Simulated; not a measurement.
Entries from a set of simulations; values are calculated unless marked as measured.

```
HoZn2Sn2, from a guessed structure to a relaxed one
1.0
    -2.15210    2.15210    6.44641
     2.15210   -2.15210    6.44641
     2.15210    2.15210   -6.44641
Ho Sn Zn
1 2 2
Direct
  0.00000 0.00000 0.00000
  0.38432 0.38432 0.00000
  0.61568 0.61568 0.00000
  0.25000 0.75000 0.50000
  0.75000 0.25000 0.50000
# method: DFT, PBE, plane-wave PAW, default files, scalar-relativistic, ferromagnetic start, cell and ions relaxed at zero pressure
# program: unnamed code
# settings: cutoff 420 eV, 9×9×9 k-mesh, Fermi-Dirac occupations, smearing width 0.05 eV, collinear spin, starting moments 4 0 0 0 0 μB
# cost: 1 run, 2.8 min in all on 4 threads of Intel Xeon Platinum 8488C (Sapphire Rapids), shared host (the runs of this entry)
# notes: In doubt: a part-filled 4f shell, where there is one, can sit in one of many states, so energies may not be the lowest and differences between runs may mislead; derivatives with an open 4f shell can jump between states, which bears on forces and vibrations. The run is spin-polarised, with a total moment of 3.45 μB a cell (absolute 3.47). The f shell may be open and has no Hubbard U, so its place in energy and the volume are uncertain. Spin-orbit coupling is left out, which can matter for elements this heavy.
# space group, relaxed: I4/mmm
# conventional cell: a = 4.304, b = 4.304, c = 12.893 Å; α = 90.0°, β = 90.0°, γ = 90.0°
# volume per atom: 23.89 Å³ (guess 20.50)
# total moment: 3.45 μB in the cell of 5 atoms
```

[Logs are printed without paths, hosts, clocks, repeated set-up lines and the standing remarks that a program may print on its own settings, such as how far it seeks lower states.]

[Hosts, paths, dates, database ids (printed as entryN), source tags and the programs' standing remarks are cut or masked in the printed files.]
